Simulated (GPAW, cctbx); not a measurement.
## Bonding in Rb2CuHgCl6 as X-rays see it

Question: by how much does bonding change the X-ray structure factors of Rb2CuHgCl6, how firmly does DFT give the change, and what does a routine refinement make of it?

The cell comes from substitution in a known structure type and wasn't matched to any measured phase. All numbers below are calculated.

**1. Relax the structure**

The density hangs on the geometry, so cell and atoms are relaxed first, with the symmetry held. The cutoff is set higher than for the density because stress converges slowly with plane waves.

Settings: GPAW 26.7.0, PBE, 570 eV, 3×3×3 k-points, Fermi–Dirac width 0.05 eV, BFGS to 0.03 eV/Å.

```text
cell
1.0
     0.000000000    5.365000000    5.365000000
     5.365000000    0.000000000    5.365000000
     5.365000000    5.365000000    0.000000000
Hg Rb Cu Cl
1 2 1 6
Direct
0.500000000 0.500000000 0.500000000
0.250000000 0.250000000 0.250000000
0.750000000 0.750000000 0.750000000
0.000000000 0.000000000 0.000000000
0.747900000 0.747900000 0.252100000
0.747900000 0.252100000 0.747900000
0.252100000 0.747900000 0.252100000
0.252100000 0.747900000 0.747900000
0.252100000 0.252100000 0.747900000
0.747900000 0.252100000 0.252100000
```

```console
$ OMP_NUM_THREADS=1 mpirun -n 4 gpaw python run.py > gpaw.log
```

```text
BFGS:    0      -27.752119        0.665121
BFGS:    1      -27.798743        0.621386
BFGS:    2      -28.225857        0.460620
BFGS:    3      -28.240113        0.420596
...
BFGS:    6      -28.430472        0.236968
BFGS:    7      -28.449865        0.031478
BFGS:    8      -28.452067        0.003409
cell  7.2470 7.2470 7.2470  60.00 60.00 60.00
volume 269.133 A^3, largest force 0.003 eV/A, largest stress 0.02 GPa
```

The cell moved far, while the k-mesh and basis were chosen for the start, so the final shape may be somewhat biased.

After 8 steps the volume has changed by -12.9 % and the energy by -0.700 eV; the largest stress left is 0.02 GPa. It took 2.3 min on 4 cores of Intel(R) Xeon(R) Platinum 8488C (Sapphire Rapids) (shared host), peak memory 1.6 GiB.

Relaxed structure: Fm-3m (no. 225), a = 10.2489 Å, b = 10.2489 Å, c = 10.2489 Å, α = 90.00°, β = 90.00°, γ = 90.00°.

```
atom  mult.    x    y       z
 Hg1      4  1/2    0       0
 Rb1      8  1/4  3/4     3/4
 Cu1      4    0    0       0
 Cl1     24    0    0  0.7610
```

**2. Density and charge transfer**

X-rays see the whole electron density, so the PAW density is rebuilt with its core regions. Subtracting spherical free atoms from the same code cancels the cores and leaves the deformation density Δρ, the part due to bonding.

Settings: PBE, 450 eV, 3×3×3 k-points, Fermi–Dirac width 0.05 eV; primitive cell of 10 atoms.

```console
$ OMP_NUM_THREADS=1 mpirun -n 4 gpaw python run.py > gpaw.log
```

```text
|iter:   1|       0s |  -31.683192 | -0.12 |       |
|iter:   2|       1s |  -30.203774 | -1.22 | -1.21 |
|iter:   3|       1s |  -28.672073 | -1.42 | -1.29 |
...
|iter:  10|       7s |  -28.269336c| -6.50 | -4.26c|
|iter:  11|       8s |  -28.269336c| -6.98 | -4.73c|
|iter:  12|       8s |  -28.269336c| -7.61c| -5.33c|
```

```text
grid (72, 72, 72)  electrons 285.000  moved by bonding 1.816 e
deformation density beyond 0.5 A of the nuclei: max 0.083, min -0.356 e/A^3
atom        x       y       z   Voronoi charge  moment
Hg1    0.5000  0.5000  0.5000      0.510       0.00
Rb2    0.2500  0.2500  0.2500      0.188       0.00
Rb3    0.7500  0.7500  0.7500      0.188       0.00
Cu4    0.0000  0.0000  0.0000      0.348       0.00
Cl5    0.7610  0.7610  0.2390     -0.206       0.00
Cl6    0.7610  0.2390  0.7610     -0.206       0.00
Cl7    0.2390  0.7610  0.2390     -0.206       0.00
Cl8    0.2390  0.7610  0.7610     -0.206       0.00
Cl9    0.2390  0.2390  0.7610     -0.206       0.00
Cl10   0.7610  0.2390  0.2390     -0.206       0.00
mean inner potential of superposed free atoms 12.121 V
total magnetic moment 0.000 muB
```

Deformation density in a plane through the shortest contact of the Cu atom at the origin, in 0.01 e/Å³ (clipped at ±99); x from -1.6 to 4.0 Å, y from 2.4 down to -2.4 Å:

```text
  0   2   6   5   .   .   7   4   1   0  -1  -1  -1   0   1   3
  0   1   3  -1  -8  -6   2   2   0   0  -1  -1  -1   0   0   2
  0   0   1   2   2   2   2   1   0   0   0   0   0   0   0   0
  0   0   0   2   3   2   1   0   0   1   2   2   2   1   0  -1
  1   0  -2  -4  -9  -6  -2  -1   1   2   4   6   4   2   0  -3
  2   2  -3  -7   .  -7  -7   0   3   0  -1   .  -3   1   1  -5
  2   3  -7 -44   .   . -18   0   4  -5   .   . -11  -1   2  -5
  2   2  -4  -6   .  -7  -7   0   3  -1  -1   .  -3   1   1  -5
  1   0  -2  -4  -9  -6  -2  -1   1   2   4   6   4   2   0  -3
  0   0   0   1   3   2   1   0   0   1   2   2   2   1   0  -1
  0   0   1   2   2   2   2   1   0   0   0   0   0   0   0   0
  0   1   3  -1  -8  -6   2   2   0   0  -1  -1  -1   0   0   2
  0   2   6   5   .   .   7   4   1   0  -1  -1  -1   0   1   3
```

Atoms in or within 0.15 Å of the plane: Cu (0.0, 0.0), Cl (2.5, 0.0) Å. Dots mark points within about 0.45 Å of a nucleus; large values next to them are atomic features.

Cl gains most (-0.21 e) and Hg loses most (+0.51 e); Cl is the most electronegative element, but the order of the others doesn't follow electronegativity. Such charges fall far short of formal ones, since overlapping free atoms already put density on their neighbours. Along the shortest contact from the Cu atom at the map's origin, Cu–Cl at 2.45 Å, Δρ is +0.03 e/Å³ at the midpoint and highest, +0.04, 1.41 Å from Cu (points within 0.5 Å of a nucleus left out): little piles up between the atoms. At the midpoints of other shortest contacts it is +0.01 (Hg–Cl, 2.67 Å) e/Å³. Point values carry grid noise of about 0.01 e/Å³. The run needed 12 iterations, 21 s.

**3. From the density to structure factors**

The Fourier components of Δρ, added to those of the free atoms, give the static X-ray structure factors; the Mott–Bethe relation turns them into the Fourier components V of the potential that fast electrons feel.

```text
static structure factors of the conventional cell: F in electrons, V (Mott-Bethe) in volts
   h  k  l      d  |F| table  |F| free   |F| DFT   change   |V| free  |V| DFT  change %
   1  1  1  5.9172   172.006   172.044   171.491   -0.554     0.556    0.638     14.8
   0  2  0  5.1244   265.127   264.549   263.863   -0.686     1.426    1.503      5.4
   0  2  2  3.6235   543.852   543.499   540.442   -3.057     3.081    3.251      5.5
   1  3  1  3.0902   192.322   192.707   193.101    0.394     0.834    0.818     -1.9
   2  2  2  2.9586   173.453   174.212   178.047    3.835     3.350    3.207     -4.3
   0  4  0  2.5622   893.023   892.816   893.730    0.914     6.764    6.739     -0.4
   1  3  3  2.3513   207.655   208.261   208.948    0.686     0.999    0.982     -1.6
   0  4  2  2.2917   218.500   217.862   217.775   -0.087     1.213    1.215      0.2
   2  4  2  2.0920   479.959   479.049   479.553    0.503     2.131    2.122     -0.4
   3  3  3  1.9724   220.893   221.459   222.098    0.639     1.105    1.094     -1.0
   1  5  1  1.9724   128.349   128.729   129.407    0.678     0.171    0.159     -6.6
   0  4  4  1.8118   774.669   774.331   773.489   -0.842     4.966    4.977      0.2
   1  5  3  1.7324   147.199   147.448   148.032    0.584     0.371    0.364     -2.0
   2  4  4  1.7082   192.570   191.797   191.735   -0.062     0.933    0.934      0.1
```

The largest X-ray change is +3.83 e on 222, 2.2 % of |F|. For electrons V goes as (Z − F)/g², so a change of F counts against Z − F, which is small at low angle and wherever the atoms' terms cancel: |V| of 111 moves by +14.8 % (0.56 to 0.64 V) against -0.3 % in |F|. The tabulated Hartree–Fock atoms differ from the free DFT atoms by up to 0.91 e, so the choice of reference atom matters too.

**4. The functional ladder**

The same geometry is run with other functionals, to see whether the bonding signal is larger than the spread between approximations. Free atoms are LDA for LDA and PBE otherwise; meta-GGAs and hybrids keep PBE cores. Any other changed setting is in the row's label.

```
   run  ΔF 222 (e)  ΔF 022 (e)  ΔF 040 (e)  q(Cl) (e)  moved (e)  time
   PBE      +3.835      -3.057      +0.914     -0.206      1.816  21 s
   LDA      +3.319      -2.940      +0.413     -0.192      1.641  18 s
r2SCAN      +3.820      -3.142      +1.095     -0.223      2.024  33 s
```

At the base's settings ΔF(222) spans +3.319 to +3.835 e, a spread of 13 % of the PBE value; over the three listed reflections the spread is at most 75 %, so the sign holds and the size hangs on the functional. Times are from shared hosts.

**5. Refining ordinary atoms against data with bonding**

Routine crystallography fits spherical atoms. To see the bias, intensities are simulated from tabulated atoms plus the DFT change ΔF, so that bonding alone can misfit (17572 reflections of the full sphere, merged to the counts below, to 0.4 Å, 0.5 % proportional noise plus counting noise, assumed isotropic U as listed, Δρ smeared by the mean U) and refined with cctbx over different ranges.

```csv
range,data,R1,GooF,U Hg1 (true 0.0051),U Rb1 (true 0.0069),U Cu1 (true 0.0076),U Cl1 (true 0.009),largest shift (Å),"Δρ max, min (e/Å³)"
all data,501,0.0028,1.08,0.0051,0.0069,0.0076,0.0090,0.0001,"0.22, -0.51"
"low resolution, d > 0.84",74,0.0024,1.64,0.0051,0.0069,0.0076,0.0090,0.0001,"0.11, -0.13"
"high order, d < 0.75",405,0.0031,0.95,0.0051,0.0069,0.0076,0.0090,0.0001,"0.18, -0.33"
"occupancies free, d > 0.7",115,0.0023,1.42,0.0051,0.0069,0.0074,0.0090,0.0001,"0.14, -0.16"
```

With all data GooF is 1.08, diluted by the many high-angle data; the misfit shows at low resolution; the top residual peak lies 1.16 Å from Cl and 1.29 Å from Cu, between them. No U is off by more than 3 s.u. at low resolution. With Hg1 held at 1 and the scale free, the other occupancies refine to Rb1 1.000(0.001), Cu1 0.995(0.002) and Cl1 1.000(0.002), within three s.u. of full.

**6. Answer**

Bonding moves 1.82 e in the primitive cell of Rb2CuHgCl6 and changes the structure factors of the conventional cell in the table above by at most 3.83 e (222, 2.2 %). The shortest bond, Cu–Cl, has Δρ = +0.03 e/Å³ at its midpoint. At the base's settings ΔF(222) spans +3.319 to +3.835 e, a spread of 13 % of the PBE value; over the three listed reflections the spread is at most 75 %, so the sign holds and the size hangs on the functional. With all data GooF is 1.08, diluted by the many high-angle data. Limits: static density, frozen cores, no spin–orbit coupling; no Hubbard U on Cu.

[Outputs are excerpts: Python notices, other lines and further rows are left out; steps that failed or that the build refused (PBEsol, TPSS) are not shown.]

[Logs are printed without paths, hosts, clocks, repeated set-up lines and the standing remarks that a program may print on its own settings, such as how far it seeks lower states.]
